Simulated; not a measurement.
# Surface bands of Cr(110), 13 layers

Which states of Cr(110), 13 layers live at the surface?

Main program and level: unnamed code; plane-wave DFT, PBE, built-in PAW.

## (1) The starting structure

The cell holds 13 atoms: 13 Cr. Its edges and angles: a = 2.494 Å, b = 2.494 Å, c = 42.438 Å, α = 90.0°, β = 90.0°, γ = 70.5°. Vacuum lies along c.

## (2) Relaxing the slab

The structure is relaxed first, because levels and dipoles at a surface follow the positions of the outer atoms.

Input file input.yaml:

```yaml
crystal:
  lattice:
    - [2.0364675298, -1.44, 0.0]
    - [2.0364675298, 1.44, 0.0]
    - [0.0, 0.0, 42.4376103578]
  atoms:
    - { symbol: Cr, position: [0.0, 0.0, 0.2120760317] }
    - { symbol: Cr, position: [0.5, 0.5, 0.2600633598] }
    - { symbol: Cr, position: [0.0, 0.0, 0.3080506878] }
    - { symbol: Cr, position: [0.5, 0.5, 0.3560380159] }
    - { symbol: Cr, position: [0.0, 0.0, 0.4040253439] }
    - { symbol: Cr, position: [0.5, 0.5, 0.452012672] }
    - { symbol: Cr, position: [0.0, 0.0, 0.5] }
    - { symbol: Cr, position: [0.5, 0.5, 0.547987328] }
    - { symbol: Cr, position: [0.0, 0.0, 0.5959746561] }
    - { symbol: Cr, position: [0.5, 0.5, 0.6439619841] }
    - { symbol: Cr, position: [0.0, 0.0, 0.6919493122] }
    - { symbol: Cr, position: [0.5, 0.5, 0.7399366402] }
    - { symbol: Cr, position: [0.0, 0.0, 0.7879239683] }
kpoints:
  mp_grid: { grid: [16, 16, 1] }
hamiltonian:
  xc: pbe
scf:
  occupations: { method: fermi_dirac, width: 0.1 }
  convergence: { dr2_threshold: 1.0e-08 }
efield:
  axis: 3
  dipole_correction: true
  ramp_position: 0.97
  ramp_width: 0.06
relax:
  f_tol: 0.01
  max_steps: 60
  constraints: [{ sites: [3, 4, 5, 6, 7, 8, 9] }]
output:
  write_potential: true
  write_density: true
  volumetric_format: npy
```

Command:

```bash
$ dft run input.yaml --threads 4 --pin off --max-ram 6144MiB --backend cpu --events-out ev --progress --plain --runs-dir out
```

Numbers of over 12 decimals in the logs are rounded to 6 here.

The program printed:

```text
Engine: dft, x86_64-unknown-linux-gnu
Pseudopotentials: kind: paw
Pseudopotential: Cr, paw, valence charge 14, recommended cutoff 420 eV (normal), Cr.paw
Functional definition: PBE
  parameter kappa = 0.804
  parameter beta = 0.066725
  exchange = pbe_x(kappa = kappa, mu = beta*pi^2/3)
  correlation = pbe_c(beta = beta)
Crystal: 13 atoms, lattice volume = 248.898 Å³
Basis set: ecut = 420 eV, 4823 PW (Γ), exchange–correlation on 36×36×576 points (8 copies of the dense FFT grid, shifted against one another)
Bands: 110, of which v1, the nominal top of the filled ones, is band 91 counted from 1 (90 counted from 0)
Symmetry: 4 space group operations
k-points: 73 of 256
Non-local potential: Cr, projectors of the file, l = 0: 3, l = 1: 2, l = 2: 3, l = 3: 1
PAW form: soft (Blöchl's): semilocal exchange-correlation on the pseudo side does not see the compensation charge
PAW one-centre angular grid: Cr, 590 points (default); XC on 64 Gauss nodes
Initial density: superposition of atomic densities (neutral atoms: chi_scale 0, normalization atom), corrected by the library's trained network
Initial wavefunctions: pseudopotential atomic-orbital guess
Functional: x = pbe(κ = 0.804, μ = 0.219515), c = pbe(β = 0.066725)
SCF iter   1: F=—  HF=-43908.443440 eV  |F-HF|=—  |Δ(HF+E_count)|=         —  Δρ=2.71e-2  dr2=7.08e1  ethr=1.77e-3  p=0.000 e·Å  D=3.74e-13 V/Å  ΔV_dip=-0.00 eV  dr2_dipole=1.02e-7  V_vac-E_F(+/−)=4.16/4.16 eV  ⟨swp⟩=6.2  Hψ=67884  notcnv=0  defer=71
efield: sawtooth ramp at fractional position 0.9700 (set: `efield.ramp_position`, or a place that a band, a saddle search or an elastic batch's reference lends), width 0.0600; the density the first Hamiltonian is built on has a dipole p = 0.000 e·Å; the dipole correction subtracts the counter field D = 3.74e-13 V/Å, which shifts the + side's vacuum level by -0.00 eV against the − side's; the planar-averaged density in the ramp window peaks in size at 3.1e-5 e/Å³
automatic band count: the SCF goes on with 129 bands, as 110 were too few: the levels above may hold too much charge
preconditioner: auto → LDOS  [metal: Δε(μ)=0.003 eV  Ē_g=4.239 eV  σ=0.100 eV  W_gap=0.01  n_scr=34 (ndim 8)  ℏωp=20.8 eV  f_vac=0.351  D(μ)=11.21/eV (n_scr^D=90)  β→1.0]
SCF iter   2: F=—  HF=-43908.177971 eV  |F-HF|=—  |Δ(HF+E_count)|=   2.65e-1  Δρ=5.58e-3  dr2=2.30e-1  ethr=1.77e-3  p=0.000 e·Å  D=9.84e-7 V/Å  ΔV_dip=-0.00 eV  dr2_dipole=4.36e-7  V_vac-E_F(+/−)=4.83/4.83 eV  ⟨swp⟩=1.8  Hψ=11365  notcnv=0  defer=87
SCF iter   3: F=—  HF=-43908.171064 eV  |F-HF|=—  |Δ(HF+E_count)|=   6.91e-3  Δρ=3.47e-3  dr2=5.68e-2  ethr=1.27e-4  p=-0.000 e·Å  D=-7.53e-7 V/Å  ΔV_dip=0.00 eV  dr2_dipole=1.02e-7  V_vac-E_F(+/−)=4.79/4.79 eV  ⟨swp⟩=2.1  Hψ=13507  notcnv=0  defer=121
SCF iter   4: F=—  HF=-43908.168897 eV  |F-HF|=—  |Δ(HF+E_count)|=   2.17e-3  Δρ=4.10e-4  dr2=1.32e-3  ethr=3.12e-5  p=0.000 e·Å  D=1.94e-7 V/Å  ΔV_dip=-0.00 eV  dr2_dipole=1.89e-8  V_vac-E_F(+/−)=4.83/4.83 eV  ⟨swp⟩=2.1  Hψ=11036  notcnv=0  defer=121
SCF iter   5: F=—  HF=-43908.169125 eV  |F-HF|=—  |Δ(HF+E_count)|=   2.28e-4  Δρ=1.54e-4  dr2=1.95e-4  ethr=7.27e-7  p=0.000 e·Å  D=5.27e-8 V/Å  ΔV_dip=-0.00 eV  dr2_dipole=4.85e-10  V_vac-E_F(+/−)=4.85/4.85 eV  ⟨swp⟩=2.5  Hψ=14267  notcnv=0  defer=121
SCF iter   6: F=—  HF=-43908.169162 eV  |F-HF|=—  |Δ(HF+E_count)|=   3.73e-5  Δρ=2.05e-4  dr2=1.88e-4  ethr=1.07e-7  p=0.000 e·Å  D=1.78e-7 V/Å  ΔV_dip=-0.00 eV  dr2_dipole=1.33e-11  V_vac-E_F(+/−)=4.87/4.87 eV  ⟨swp⟩=2.5  Hψ=13705  notcnv=0  defer=121
SCF iter   7: F=—  HF=-43908.169151 eV  |F-HF|=—  |Δ(HF+E_count)|=   1.12e-5  Δρ=2.92e-5  dr2=9.92e-6  ethr=1.03e-7  p=0.000 e·Å  D=3.11e-8 V/Å  ΔV_dip=-0.00 eV  dr2_dipole=2.70e-10  V_vac-E_F(+/−)=4.87/4.87 eV  ⟨swp⟩=2.1  Hψ=11984  notcnv=0  defer=121
SCF iter   8: F=—  HF=-43908.169421 eV  |F-HF|=—  |Δ(HF+E_count)|=   2.71e-4  Δρ=1.57e-5  dr2=7.58e-7  ethr=5.45e-9  p=-0.000 e·Å  D=-6.24e-8 V/Å  ΔV_dip=0.00 eV  dr2_dipole=6.76e-11  V_vac-E_F(+/−)=4.88/4.88 eV  ⟨swp⟩=2.1  Hψ=12656  notcnv=0  defer=110
SCF iter   9: F=—  HF=-43908.169422 eV  |F-HF|=—  |Δ(HF+E_count)|=   5.03e-7  Δρ=7.39e-6  dr2=3.38e-7  ethr=4.16e-10  p=-0.000 e·Å  D=-3.03e-8 V/Å  ΔV_dip=0.00 eV  dr2_dipole=9.41e-17  V_vac-E_F(+/−)=4.88/4.88 eV  ⟨swp⟩=2.8  Hψ=17154  notcnv=0  defer=108
SCF iter  10: F=—  HF=-43908.169422 eV  |F-HF|=—  |Δ(HF+E_count)|=   5.54e-8  Δρ=2.81e-6  dr2=6.08e-8  ethr=1.86e-10  p=-0.000 e·Å  D=-2.55e-8 V/Å  ΔV_dip=0.00 eV  dr2_dipole=1.85e-15  V_vac-E_F(+/−)=4.88/4.88 eV  ⟨swp⟩=1.6  Hψ=10639  notcnv=0  defer=108
SCF iter  11: F=—  HF=-43908.169422 eV  |F-HF|=—  |Δ(HF+E_count)|=   3.84e-8  Δρ=1.27e-6  dr2=1.50e-8  ethr=3.34e-11  p=-0.000 e·Å  D=-9.54e-9 V/Å  ΔV_dip=0.00 eV  dr2_dipole=4.15e-15  V_vac-E_F(+/−)=4.88/4.88 eV  ⟨swp⟩=2.2  Hψ=12120  notcnv=0  defer=106
SCF iter  12: F=-43908.169422 eV  HF=-43908.169422 eV  |F-HF|=4.71e-9  |Δ(HF+E_count)|=   4.39e-9  Δρ=2.95e-7  dr2=3.85e-10  ethr=5.49e-12  p=-0.000 e·Å  D=-5.69e-9 V/Å  ΔV_dip=0.00 eV  dr2_dipole=3.03e-14  V_vac-E_F(+/−)=4.88/4.88 eV  ⟨swp⟩=8.9  Hψ=48302  notcnv=0
SCF 1 converged in 12 iterations: F = -43908.169422 eV  dr2 = 3.85e-10
  greatest PAW one-centre occupation: 1.000 electrons in one spin orbital (limit 2), on the Cr atom at site 9 (counted from 0), in its partial waves of l = 0
relax step   1: F+E_penalty+E_count = -43908.16942195 eV  Δ(F+E_penalty+E_count) = +0.000e0 eV  max|allowed force component| = 7.260e-1 eV/Å  Δτ_max = 0.0000 Å  (12 SCF iters, accepted)
Bands: 129, of which v1, the nominal top of the filled ones, is band 91 counted from 1 (90 counted from 0)
Initial density: handed on by an earlier stage of this run
Initial wavefunctions: those handed on with the density
iter 1 solved again at ethr=3.00e-3 eV; its pass at ethr=3.10e-3 eV (dr2=5.46e0 eV) is discarded
SCF iter   1: F=—  HF=-43908.404685 eV  |F-HF|=—  |Δ(HF+E_count)|=         —  Δρ=2.13e-2  dr2=5.44e0  ethr=3.00e-3  p=-0.000 e·Å  D=-5.69e-9 V/Å  ΔV_dip=0.00 eV  dr2_dipole=1.45e-11  V_vac-E_F(+/−)=4.87/4.87 eV  ⟨swp⟩=1.0  Hψ=32814  notcnv=0  defer=102
efield: sawtooth ramp at fractional position 0.9700 (set: `efield.ramp_position`, or a place that a band, a saddle search or an elastic batch's reference lends), width 0.0600; the density the first Hamiltonian is built on has a dipole p = -0.000 e·Å; the dipole correction subtracts the counter field D = -5.69e-9 V/Å, which shifts the + side's vacuum level by +0.00 eV against the − side's; the planar-averaged density in the ramp window peaks in size at 7.5e-7 e/Å³
[...]
SCF iter  11: F=-43908.293941 eV  HF=-43908.293941 eV  |F-HF|=8.29e-10  |Δ(HF+E_count)|=   5.07e-8  Δρ=7.89e-7  dr2=3.95e-9  ethr=5.49e-12  p=0.000 e·Å  D=5.02e-9 V/Å  ΔV_dip=-0.00 eV  dr2_dipole=2.62e-15  V_vac-E_F(+/−)=4.75/4.75 eV  ⟨swp⟩=9.7  Hψ=53641  notcnv=0
SCF 3 converged in 11 iterations: F = -43908.293941 eV  dr2 = 3.95e-9
relax step   3: F+E_penalty+E_count = -43908.29394072 eV  Δ(F+E_penalty+E_count) = -2.224e-2 eV  max|allowed force component| = 1.375e-2 eV/Å  Δτ_max = 0.0750 Å  (11 SCF iters, accepted)
SCF iter   1: F=—  HF=-43908.293922 eV  |F-HF|=—  |Δ(HF+E_count)|=         —  Δρ=6.20e-4  dr2=3.12e-3  ethr=1.00e-5  p=0.000 e·Å  D=5.02e-9 V/Å  ΔV_dip=-0.00 eV  dr2_dipole=7.31e-12  V_vac-E_F(+/−)=4.75/4.75 eV  ⟨swp⟩=2.0  Hψ=14220  notcnv=0  defer=139
efield: sawtooth ramp at fractional position 0.9700 (set: `efield.ramp_position`, or a place that a band, a saddle search or an elastic batch's reference lends), width 0.0600; the density the first Hamiltonian is built on has a dipole p = 0.000 e·Å; the dipole correction subtracts the counter field D = 5.02e-9 V/Å, which shifts the + side's vacuum level by -0.00 eV against the − side's; the planar-averaged density in the ramp window peaks in size at 9.2e-6 e/Å³
preconditioner: auto → LDOS  [metal: Δε(μ)=0.012 eV  Ē_g=4.326 eV  σ=0.100 eV  W_gap=0.03  n_scr=34 (ndim 8)  ℏωp=20.8 eV  f_vac=0.358  D(μ)=10.81/eV (n_scr^D=80)  β→1.0]
SCF iter   2: F=—  HF=-43908.293869 eV  |F-HF|=—  |Δ(HF+E_count)|=   5.30e-5  Δρ=4.45e-4  dr2=7.78e-4  ethr=1.72e-6  p=0.000 e·Å  D=4.29e-9 V/Å  ΔV_dip=-0.00 eV  dr2_dipole=8.27e-13  V_vac-E_F(+/−)=4.75/4.75 eV  ⟨swp⟩=1.4  Hψ=10923  notcnv=0  defer=139
SCF iter   3: F=—  HF=-43908.293828 eV  |F-HF|=—  |Δ(HF+E_count)|=   4.07e-5  Δρ=2.27e-4  dr2=1.49e-4  ethr=4.28e-7  p=-0.000 e·Å  D=-1.42e-9 V/Å  ΔV_dip=0.00 eV  dr2_dipole=2.12e-15  V_vac-E_F(+/−)=4.75/4.75 eV  ⟨swp⟩=2.1  Hψ=12046  notcnv=0  defer=139
SCF iter   4: F=—  HF=-43908.293816 eV  |F-HF|=—  |Δ(HF+E_count)|=   1.20e-5  Δρ=2.45e-5  dr2=2.44e-6  ethr=8.17e-8  p=-0.000 e·Å  D=-3.97e-9 V/Å  ΔV_dip=0.00 eV  dr2_dipole=1.87e-14  V_vac-E_F(+/−)=4.75/4.75 eV  ⟨swp⟩=2.3  Hψ=12388  notcnv=0  defer=139
SCF iter   5: F=—  HF=-43908.293984 eV  |F-HF|=—  |Δ(HF+E_count)|=   1.68e-4  Δρ=8.44e-6  dr2=5.03e-7  ethr=1.34e-9  p=-0.000 e·Å  D=-5.47e-9 V/Å  ΔV_dip=0.00 eV  dr2_dipole=2.94e-12  V_vac-E_F(+/−)=4.75/4.75 eV  ⟨swp⟩=3.0  Hψ=15633  notcnv=0  defer=139
SCF iter   6: F=—  HF=-43908.293984 eV  |F-HF|=—  |Δ(HF+E_count)|=   4.88e-8  Δρ=4.14e-6  dr2=9.98e-8  ethr=2.77e-10  p=-0.000 e·Å  D=-3.99e-9 V/Å  ΔV_dip=0.00 eV  dr2_dipole=1.54e-12  V_vac-E_F(+/−)=4.75/4.75 eV  ⟨swp⟩=2.0  Hψ=13238  notcnv=0  defer=139
SCF iter   7: F=—  HF=-43908.293984 eV  |F-HF|=—  |Δ(HF+E_count)|=   5.76e-8  Δρ=3.53e-6  dr2=7.11e-8  ethr=5.48e-11  p=0.000 e·Å  D=5.15e-10 V/Å  ΔV_dip=-0.00 eV  dr2_dipole=4.94e-14  V_vac-E_F(+/−)=4.75/4.75 eV  ⟨swp⟩=2.1  Hψ=13405  notcnv=0  defer=139
SCF iter   8: F=-43908.293984 eV  HF=-43908.293984 eV  |F-HF|=5.20e-9  |Δ(HF+E_count)|=  1.46e-10  Δρ=5.15e-7  dr2=8.12e-10  ethr=5.49e-12  p=-0.000 e·Å  D=-1.46e-9 V/Å  ΔV_dip=0.00 eV  dr2_dipole=2.18e-13  V_vac-E_F(+/−)=4.75/4.75 eV  ⟨swp⟩=8.4  Hψ=57093  notcnv=0
SCF 4 converged in 8 iterations: F = -43908.293984 eV  dr2 = 8.12e-10
relax step   4: F+E_penalty+E_count = -43908.29398419 eV  Δ(F+E_penalty+E_count) = -4.347e-5 eV  max|allowed force component| = 2.273e-3 eV/Å  Δτ_max = 0.0032 Å  (8 SCF iters, accepted)
NSCF: frozen V_eff on 73 k-points
the band table was solved once a step of the walk had ended and its energy, with any forces and stress, was formed, with the checks that follow a solve (39596 applications of the Hamiltonian). They found nothing against the state; the energy, forces and stress were not computed again (output.eigenvalues in the input reference)
WARN: The output density's exchange-correlation potential varies sharply where the density is thin. Do not read a vacuum level from v_tot or v_xc, or from such a field of the output density. On a cell that repeats whose density bears no net charge and no dipole along the vacuum's axis use v_es (v_loc + v_h of the components); under efield.dipole_correction with no amplitude use v_es + v_field, which holds any externa [...]
SCF converged after 8 iterations
Free energy (F): -43908.293984 eV
Harris-Foulkes:  -43908.293984 eV  (|F-HF|=5.20e-9)
Internal energy: -43907.931825 eV  (E = F + TS)
E sigma→0 (E₀):  -43908.112905 eV
Entropy (-TS):   -0.362159 eV (-27.858 meV/atom)
Fermi energy:    9.927627 eV
Dipole field:    D = -0.000001 V/Å  (p = -0.000001 e·Å, saw-weighted, corrected)
Work function:   Φ+ = 4.7531 eV   Φ− = 4.7531 eV
Levels:          The Fermi level and band energies are counted from a zero that moves with the ramp; work functions are not
--- Per-component energies (eV) ---
  E_band       = -3596.944478
  E_kinetic    = 4455.016860
  E_local      = -546491.175342  (includes V_loc(G=0)·N_el)
  E_nonlocal   = 1020.552502
  E_hartree    = 271423.077283
  E_xc         = -1817.589138
  E_vxc        = -2318.688236  (∫ρ·V_xc dr)
  E_paw        = -15531.791208  (= ΣΔE_a)
  E_vpaw       = -3108.818870  (= ΣTr[D̂ρ^β])
  E_aug_tail   = 0.004787  (compensation charges beyond the density's cutoff)
  E_efield     = 0.000000  (sawtooth field / dipole correction)
  E_vefield    = -0.000000  (∫n·V_field dr)
  E_ewald      = 243033.972430
  E_smearing   = -0.362159  (= −TS)
  E_closure    = -0.000000  (closes the sum)
  Σ components = -43908.293984   (vs F -43908.293984, Δ=0.00e0)
--- Forces (eV/Å), atoms counted from 1 ---
  atom   1  Cr     0.00000000     0.00000000     0.00008945
  atom   2  Cr     0.00000000     0.00000000     0.00132202
  atom   3  Cr     0.00000000     0.00000000    -0.00227344
  atom   4  Cr     0.00000000     0.00000000     0.27676225
  atom   5  Cr     0.00000000     0.00000000     0.01867971
  atom   6  Cr     0.00000000     0.00000000    -0.00474926
  atom   7  Cr     0.00000000     0.00000000     0.00000005
  atom   8  Cr     0.00000000     0.00000000     0.00474922
  atom   9  Cr     0.00000000     0.00000000    -0.01867968
  atom  10  Cr     0.00000000     0.00000000    -0.27676253
  atom  11  Cr     0.00000000     0.00000000     0.00227290
  atom  12  Cr     0.00000000     0.00000000    -0.00132157
  atom  13  Cr     0.00000000     0.00000000    -0.00008881
  max |Σ_I F_I| component: 3.05e-7 eV/Å
--- Band table (eV; the first three rows and the last of 73) ---
  k-point 0: bands = [... 87 lower, 9.1154, 9.1190, 9.2756, 9.3830, 9.5394, 9.8478, 9.8618, 10.2310, ... 34 higher]
  k-point 1: bands = [... 87 lower, 9.1876, 9.2066, 9.2568, 9.4105, 9.6070, 9.6686, 9.9642, 10.0359, ... 34 higher]
  k-point 2: bands = [... 87 lower, 9.1194, 9.4028, 9.4255, 9.4655, 9.5025, 9.6590, 9.7761, 9.8353, ... 34 higher]
  k-point 72: bands = [... 87 lower, 10.4680, 10.5389, 10.6840, 10.6918, 10.8230, 10.9626, 10.9882, 11.0424, ... 34 higher]
--- Relaxed structure (4 steps of the walk, 4 accepted, 0 SCFs on fresh bases) ---
  F+E_penalty+E_count = -43908.29398419 eV   max|allowed force component| = 2.273e-3 eV/Å
  atoms:
    - { symbol: Cr, position: [0.0, 0.0, 0.216882] }
    - { symbol: Cr, position: [0.5, 0.5, 0.261658] }
    - { symbol: Cr, position: [0.0, 0.0, 0.309105] }
    - { symbol: Cr, position: [0.5, 0.5, 0.3560380159] }
    - { symbol: Cr, position: [0.0, 0.0, 0.404025] }
    - { symbol: Cr, position: [0.5, 0.5, 0.452013] }
    - { symbol: Cr, position: [0.0, 0.0, 0.5] }
    - { symbol: Cr, position: [0.5, 0.5, 0.547987328] }
    - { symbol: Cr, position: [0.0, 0.0, 0.5959746561] }
    - { symbol: Cr, position: [0.5, 0.5, 0.6439619841] }
    - { symbol: Cr, position: [0.0, 0.0, 0.690895] }
    - { symbol: Cr, position: [0.5, 0.5, 0.738342] }
    - { symbol: Cr, position: [0.0, 0.0, 0.783118] }
```

Wall time 3 min (4 threads of Intel Xeon 6975P-C (Granite Rapids), shared host); peak memory 2.2 GiB; 12 min of CPU time.

This run has no spin polarisation, although Cr can carry a moment.

Step by step:

```
step  energy less that of the first step (eV)  largest force component (eV/Å)
   1                                   0.0000                          0.7260
   2                                  -0.1023                          0.3403
   3                                  -0.1245                          0.0138
   4                                  -0.1246                          0.0023
```

The run keeps the 4 symmetry operations that it works with, so distortions that break them were not tested.

The atoms that moved most (Å):

```
atom     dx     dy      dz  length
Cr13  0.000  0.000  -0.204   0.204
 Cr1  0.000  0.000   0.204   0.204
Cr12  0.000  0.000  -0.068   0.068
 Cr2  0.000  0.000   0.068   0.068
Cr11  0.000  0.000  -0.045   0.045
 Cr3  0.000  0.000   0.045   0.045
```

Numbers from this step:

```
energy at zero smearing   : -43908.1129 eV
work function, upper face : 4.753 eV
```

The relaxation took 4 steps and lowered the energy by 0.12 eV; the largest force on the free atoms ends at 0.0023 eV/Å.

The work function of the upper face is 4.75 eV.

(Part 1 of 2 ends here.)

[Logs are printed without paths, hosts, clocks, repeated set-up lines and the standing remarks that a program may print on its own settings, such as how far it seeks lower states.]

[Hosts, paths, dates, database ids (printed as entryN), source tags and the programs' standing remarks are cut or masked in the printed files.]

[Maps of the electrostatic potential energy from the program leave out the sawtooth potential of an applied field or a dipole correction, so their vacuum need not be flat; planar profiles and work functions include it.]
